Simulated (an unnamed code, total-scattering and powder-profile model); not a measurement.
# The PDF of CrFeSiN

Space group P-3m1 (no. 164), a = 2.8114 Å, c = 11.8413 Å.

```csv
site,atom,x,y,z
2d,Fe,1/3,2/3,0.0893
2d,Cr,2/3,1/3,0.5914
2d,Si,2/3,1/3,0.2450
1a,N,0,0,0
1b,N,0,0,1/2
```

A made-up structure: cell and coordinates come from a PBE relaxation of a made-up starting structure.

G(r) = 4πr[ρ(r) − ρ₀] is calculated in real space: each pair gives a Gaussian of variance (Ui + Uj)(1 − δ₂/r² + Qbroad²r²) and weight bi bj/⟨b⟩², damped by exp(−(Qdamp r)²/2) and cut at Qmax. Settings: neutron weights, Uiso Fe 0.0042, Cr 0.0038, Si 0.0053, N 0.0058 Å², no Qmax cut, Qdamp 0.006 Å⁻¹, Qbroad 0.02 Å⁻¹, δ₂ 2.5 Å², r up to 12.0 Å.

Q: Where are the maxima of G(r), and which pairs make the first ones?

| maximum (Å) | G (Å⁻²) | heaviest pairs near it |
| --- | --- | --- |
| 1.94 | 12.3 | Fe–N 1.937 Å, 3 per Fe on average; Cr–N 1.951 Å, 3 per Cr on average |
| 2.80 | 9.4 | Fe–Fe 2.811 Å, 6 per Fe on average; N–N 2.811 Å, 6 per N on average; Si–Si 2.811 Å, 6 per Si on average |
| 3.41 | 4.0 | Fe–N 3.414 Å, 3 per Fe on average; Si–N 3.324 to 3.428 Å, 6 per Si on average; Cr–N 3.422 Å, 3 per Cr on average |
| 3.81 | -0.9 | Fe–Fe 3.875 Å, 3 per Fe on average; Fe–Si 3.733 Å, 3 per Fe on average; Cr–Si 3.780 Å, 3 per Cr on average |

Weights bi bj/⟨b⟩² an atom pair: Fe–Fe 2.02, Fe–Cr 0.78, Fe–Si 0.89, Fe–N 2.00, Cr–Cr 0.30, Cr–Si 0.34, Cr–N 0.77, Si–Si 0.39, Si–N 0.88, N–N 1.98.

Further pairs under 3.3 Å, not among the heaviest above: Fe–Si 2.456 Å, 3 per Fe; Cr–Si 2.527 Å, 3 per Cr; Fe–Fe 2.666 Å, 3 per Fe; Cr–Cr 2.706 Å, 3 per Cr; Cr–Cr 2.811 Å, 6 per Cr.

Maxima of clear prominence from the shortest distance on, r in Å (G in Å⁻²): 1.94 (12.3), 2.80 (9.4), 3.41 (4.0), 3.81 (-0.9), 4.42 (4.8), 4.82 (7.1), 5.15 (0.2), 5.93 (1.4), 6.17 (1.9), 6.53 (5.6), 7.40 (4.9), 8.36 (5.7), 9.17 (3.5), 9.48 (1.2), 9.92 (2.6), 10.85 (5.0), 11.49 (4.1).

Measured cost: 86 s on 4 threads of Intel Xeon Platinum 8581C at 2.10GHz (Emerald Rapids), shared host (unnamed code, cell relaxation, PBE, spin-polarised, CrFeSiN, 8 atoms, k-mesh 11×11×3, cutoff 420 eV).

[Logs are printed without paths, hosts, clocks, repeated set-up lines and the standing remarks that a program may print on its own settings, such as how far it seeks lower states.]

[A formula made up here can match a known compound.]
